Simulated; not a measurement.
# BO (GaSe-type monolayer): band gap by G0W0 on PBE, part 2 of 2

How far does one-shot GW move the PBE gap of BO (GaSe-type monolayer)?

PBE, then G0W0 on it, plane waves, PAW. Known limits of the many-body steps: not at the basis limit; coarse mesh for a sheet.

So far. Step 3 (The PBE band structure): The gap is indirect, with the least direct gap 1.14 eV higher.

## Step 4: The quasiparticle correction

Now the one-shot GW correction: screening in the RPA, then the self-energy of the levels asked for. This step takes PAW set soft_1 files.

This step: G0W0 on PBE, plane waves, PAW; PAW set soft_1.

Input file input.yaml:

```yaml
crystal:
  lattice:
    - [2.442226206, 0.0, 0.0]
    - [-1.221113103, 2.1150299362, 0.0]
    - [0.0, 0.0, 29.0]
  atoms:
    - { symbol: B, position: [0.3333333333, 0.6666666667, 0.5305535553] }
    - { symbol: B, position: [0.3333333333, 0.6666666667, 0.4694464447] }
    - { symbol: O, position: [0.6666666667, 0.3333333333, 0.5503965249] }
    - { symbol: O, position: [0.6666666667, 0.3333333333, 0.4496034751] }
  periodic: [true, true, false]
kpoints:
  mp_grid: { grid: [9, 9, 1] }
hamiltonian:
  xc: pbe
  pseudopotentials: { kind: paw, paw: { folder: soft_1 } }
scf:
  occupations: { method: fixed }
  convergence: { dr2_threshold: 1.0e-10 }
gw:
  n_empty_bands: 290
  ecut_chi: 90.0
  qp_bands: [v2, c2]
  qp_kpoints: band_edges
  screening: { model: contour_deformation }
```

On the command line:

```sh
> dft run input.yaml --threads 4 --pin off --max-ram 17510MiB --backend cpu --events-out ev --progress --plain --runs-dir out
```

Numbers of over 12 decimals in the logs are rounded to 6 here.

The log of the run:

```text
[...]
Crystal: 4 atoms, lattice volume = 149.796 Å³
Basis set: ecut = 420 eV, 2839 PW (Γ)
Bands: 13, of which v1, the nominal top of the filled ones, is band 9 counted from 1 (8 counted from 0)
Symmetry: 12 space group operations
[...]
k-points: 12 of 81 (time reversal used)
[...]
SCF iter   1: F=—  HF=-1449.937759 eV  |F-HF|=—  |Δ(HF+E_count)|=         —  Δρ=6.28e-2  dr2=4.20e0  ethr=3.10e-3  ⟨swp⟩=6.7  Hψ=1152  notcnv=0  defer=22
[...]
SCF iter  10: F=-1448.705429 eV  HF=-1448.705429 eV  |F-HF|=1.41e-11  |Δ(HF+E_count)|=  5.37e-11  Δρ=6.14e-8  dr2=3.66e-12  ethr=1.00e-12  ⟨swp⟩=12.8  Hψ=1075  notcnv=0
SCF 1 converged in 10 iterations: F = -1448.705429 eV  dr2 = 3.66e-12
[...]
G₀W₀ screening: q 1/12
[... further progress lines ...]
[...]
SCF converged after 10 iterations
Free energy (F): -1448.705429 eV
[...]
Internal energy: -1448.705429 eV  (E = F + TS)
E sigma→0 (E₀):  -1448.705429 eV
Fermi energy:    -6.648895 eV
[...]
--- Band table (eV; the first three rows and the last of 12) ---
  k-point 0: bands = [... 5 lower, -10.1896, -10.0062, -10.0062, -6.9365, -0.5215 (-0.5237°), -0.3555 (-0.3613°), 0.5186, 0.5983]
  k-point 1: bands = [... 5 lower, -10.9275, -10.5186, -10.3018, -6.7690, -0.1177 (-0.1198°), -0.0183 (-0.0219°), 0.9351, 0.9451]
  k-point 2: bands = [... 5 lower, -11.2567, -11.1844, -10.9751, -6.6628, -0.0053 (-0.0053°), 1.0168 (1.0157°), 1.3521, 2.0991]
  k-point 11: bands = [... 5 lower, -15.4713, -11.1063, -9.8852, -8.1964, -1.6529, 2.9356, 5.0994, 5.8534]
  ° read free of the cell's end (the report's vacuum.weakly_bound_levels)
--- G₀W₀: contour deformation, 6 samples at zero and on the imaginary axis and 3 off it, 81 q-points, 290 empty bands' worth ---
  eigenvalues of the whole cell's RPA ε∞ on this k-mesh (on a slab, of 1 + 4πα/V) = 1.1266, 1.5686, 1.5686; static W/v taken at q = 0 is 0.755904
  gw.qp_kpoints: band_edges: 12 of 12 stored k-points solved, in 2 passes; an edge of the gap read off the rows below is read off those points alone
    ik  band        ε_KS         Σx   Σc(E_QP)       V_xc       Z   E_QP_lin       E_QP  E_QP is
     0     8    -10.0062   -26.9282     3.9110   -21.7596  0.8117   -11.2774   -11.2638  root
     0     9     -6.9365   -22.1991     3.0498   -17.7719  0.8145    -8.3328    -8.3139  root
     0    10     -0.5215    -1.4964    -1.2888    -3.2852  0.9361    -0.0205    -0.0215  root
     0    11     -0.3555    -1.2763    -0.9807    -2.6613  0.9443     0.0494     0.0488  root
     1     8    -10.3018   -26.7431     3.9419   -21.5053  0.8103   -11.6127   -11.5978  root
     1     9     -6.7690   -22.5176     3.0703   -18.1074  0.8147    -8.1260    -8.1089  root
     1    10     -0.1177    -1.3843    -1.2966    -3.1866  0.9360     0.3890     0.3879  root
     1    11     -0.0183    -1.5506    -1.1793    -3.2290  0.9372     0.4818     0.4808  root
     2     8    -10.9751   -26.4105     4.0333   -21.0000  0.8069   -12.3704   -12.3522  root
     2     9     -6.6628   -22.7941     3.0738   -18.4099  0.8137    -7.9890    -7.9732  root
     2    10     -0.0053    -7.2243    -4.0857   -12.9335  0.8463     1.6410     1.6181  root
     2    11      1.0168    -1.7539    -1.5969    -3.9983  0.9256     1.6664     1.6644  root
     3     8    -10.6078   -26.5082     4.9988   -19.8512  0.7843   -12.3061   -12.2661  root
     3     9     -7.1028   -22.1262     2.9822   -17.7842  0.8112    -8.4806    -8.4625  root
     3    10     -1.1620    -8.8544    -4.0170   -14.4983  0.8392     0.4859     0.4649  root
     3    11      1.7922    -7.1912    -4.4092   -13.3734  0.8462     3.5921     3.5652  root
     4     8    -10.1694   -26.9796     4.9591   -20.4181  0.7877   -11.8055   -11.7719  root
     4     9     -8.1196   -20.0436     2.7178   -15.8593  0.8071    -9.6117    -9.5860  root
     4    10     -1.7894   -10.2059    -3.6224   -15.4180  0.8374    -0.1816    -0.1998  root
     4    11      1.4118    -7.4877    -4.6490   -13.9683  0.8420     3.2717     3.2434  root
     5     8    -10.8706   -26.4487     4.1511   -20.8778  0.8041   -12.3112   -12.2903  root
     5     9     -6.6489   -22.7775     3.0777   -18.3884  0.8142    -7.9761    -7.9603  root
     5    10      0.4802    -3.9299    -2.5185    -7.5184  0.8923     1.5575     1.5501  root
     5    11      0.6683    -1.3558    -1.3743    -3.2742  0.9333     1.2137     1.2124  root
     6     8    -10.7701   -26.4252     4.9989   -19.7543  0.7837   -12.4839   -12.4420  root
     6     9     -6.8137   -22.6117     3.0375   -18.2502  0.8124    -8.1540    -8.1376  root
     6    10     -0.0769    -8.5965    -4.2285   -14.5537  0.8339     1.6803     1.6517  root
     6    11      2.1136    -2.3353    -1.9988    -5.1666  0.9116     2.9503     2.9462  root
     7     8    -10.2771   -26.8593     4.9652   -20.2766  0.7870   -11.9297   -11.8946  root
     7     9     -7.5793   -21.1729     2.8570   -16.8973  0.8094    -9.0194    -8.9978  root
     7    10     -1.1031    -9.9198    -3.8046   -15.3926  0.8340     0.5879     0.5650  root
     7    11      2.4781    -7.5546    -4.6785   -14.1252  0.8368     4.4052     4.3702  root
     8     8    -10.0570   -27.1039     4.9509   -20.5659  0.7885   -11.6765   -11.6442  root
     8     9     -8.2901   -19.4436     2.6215   -15.3282  0.8061    -9.8121    -9.7840  root
     8    10     -1.4841   -10.5956    -3.5595   -15.7953  0.8340     0.1766     0.1560  root
     8    11      2.2594    -7.5931    -4.7541   -14.2464  0.8359     4.1931     4.1586  root
     9     8    -10.3160   -26.8241     4.9690   -20.2313  0.7868   -11.9754   -11.9398  root
     9     9     -7.2930   -21.7225     2.9193   -17.4134  0.8104    -8.7023    -8.6828  root
     9    10     -0.3387    -9.8004    -3.9980   -15.5562  0.8273     1.4488     1.4190  root
     9    11      2.2296    -6.7884    -4.4628   -12.9444  0.8297     3.9591     3.9227  root
    10     8     -9.9957   -27.1573     4.9433   -20.6353  0.7889   -11.6060   -11.5744  root
    10     9     -8.0131   -19.8809     2.6589   -15.7319  0.8073    -9.5292    -9.5031  root
    10    10     -1.2361    -9.7841    -3.6477   -15.0733  0.8340     0.4270     0.4054  root
    10    11      2.7926    -8.4666    -4.9439   -15.3308  0.7946     4.7052     4.7129  root
    11     8     -9.8852   -27.2754     4.9344   -20.7790  0.7896   -11.4775   -11.4472  root
    11     9     -8.1964   -18.9211     2.4867   -14.9006  0.8062    -9.7597    -9.7302  root
    11    10     -1.6529    -9.1492    -3.5975   -14.3201  0.8385    -0.0613    -0.0795  root
    11    11      2.9356    -9.4867    -4.9461   -16.4559  0.7772     4.8870     4.9588  root
```

Elapsed: 2.4 min, on 4 threads of Arm Neoverse V2, shared host; peak memory 1.5 GiB; 9.1 min of CPU time.

This step gave:

- bands summed: 299
- plane waves in the screening matrix: 255
- q-points in the mesh: 81
- G0W0 gap on the mesh: 7.761 eV
- k of the valence top: 0.1111, 0.1111, 0
- k of the conduction bottom: 0, 0.4444, 0
- starting gap on the mesh: 4.859 eV
- Z at the valence top: 0.8142
- Z at the conduction bottom: 0.8374
- least direct G0W0 gap on the computed points: 8.292 eV

The gap on the mesh goes from 4.86 eV to 7.76 eV, a correction of +2.90 eV. Between the two edge states, bare exchange in place of the xc potential would open the gap by 9.60 eV, and correlation takes back 6.70 eV. The start differs from the 4.79 eV found before because this mesh misses an edge.

Limits: finite bands, cutoff and mesh; coarse mesh for a sheet. v1 is the top filled band, c1 the lowest empty one. Levels before and after the correction, in eV, zero at the valence-band top of each column:

```tsv
	conduction bottom	valence top
Kohn-Sham	4.86	0.00
G0W0	7.76	0.00
```

```tsv
	level	occupation	energy (eV)
Kohn-Sham	(0 0.444 0) v2	2	-3.520
Kohn-Sham	(0 0.444 0) v1	2	-1.471
Kohn-Sham	(0 0.444 0) c1	0	4.859
Kohn-Sham	(0 0.444 0) c2	0	8.061
Kohn-Sham	(0.111 0.111 0) v2	2	-4.222
Kohn-Sham	(0.111 0.111 0) v1	2	0.000
Kohn-Sham	(0.111 0.111 0) c1	0	7.129
Kohn-Sham	(0.111 0.111 0) c2	0	7.317
G0W0	(0 0.444 0) v2	2	-3.812
G0W0	(0 0.444 0) v1	2	-1.626
G0W0	(0 0.444 0) c1	0	7.761
G0W0	(0 0.444 0) c2	0	11.204
G0W0	(0.111 0.111 0) v2	2	-4.330
G0W0	(0.111 0.111 0) v1	2	0.000
G0W0	(0.111 0.111 0) c1	0	9.510
G0W0	(0.111 0.111 0) c2	0	9.173
```

The parts of the quasiparticle energy at the two band edges (eV; QP = start + Σx + Σc − Vxc):

```tsv
run	edge	start	Σx	Σc	Vxc	Z	QP
G0W0	valence top	-6.65	-22.78	3.08	-18.39	0.81	-7.96
G0W0	conduction bottom	-1.79	-10.21	-3.62	-15.42	0.84	-0.20
```

The mesh misses an edge: the PBE gap is 4.86 eV on it and 4.79 eV over path and its own mesh together. Taking the shift of +2.90 eV as rigid gives 7.69 eV for the zone.

## Step 5: Results

```
PBE gap                              : 4.79 eV, indirect
G0W0 gap on the mesh                 : 7.76 eV, from k = (0.111, 0.111, 0.000) to k = (0.000, 0.444, 0.000)
G0W0 gap over the zone (rigid shift) : 7.69 eV
GW settings                          : 9×9×1 mesh, 290 empty bands, screening to 90 eV, PAW set soft_1 files
known limits                         : not at the basis limit; coarse mesh for a sheet
```

G0W0 changes the gap by +2.90 eV, from 4.86 eV to 7.76 eV on the mesh: the valence edge shifts by −1.31 eV and the conduction edge by +1.59 eV on the run's own scale; in a sheet such absolute shifts are far from their band limit. Z is 0.81 and 0.84 at the edges, as usual for well-defined quasiparticles. The GW step took 2.4 min, about 70 times the 2 s of the PBE step. Bands and cutoff are finite, so the gap is not at the basis limit. The miss can reach some tenths of an eV and take either sign; the mesh is an error of its own. The mesh in the plane is coarse for a sheet; gap and any exciton binding can still move on denser ones.

[Paths, hosts, dates, memory and timing lines, banners, echoed tables and standing remarks are left out of the program output.]

[Logs are printed without paths, hosts, clocks, repeated set-up lines and the standing remarks that a program may print on its own settings, such as how far it seeks lower states.]

[Runs of the session that timed out or met a known fault of the program may be left out.]

[Cells called generated may have been cut or substituted from an entry of the Crystallography Open Database or the Materials Project.]

[Hosts, paths, dates, database ids (printed as entryN), source tags and the programs' standing remarks are cut or masked in the printed files.]
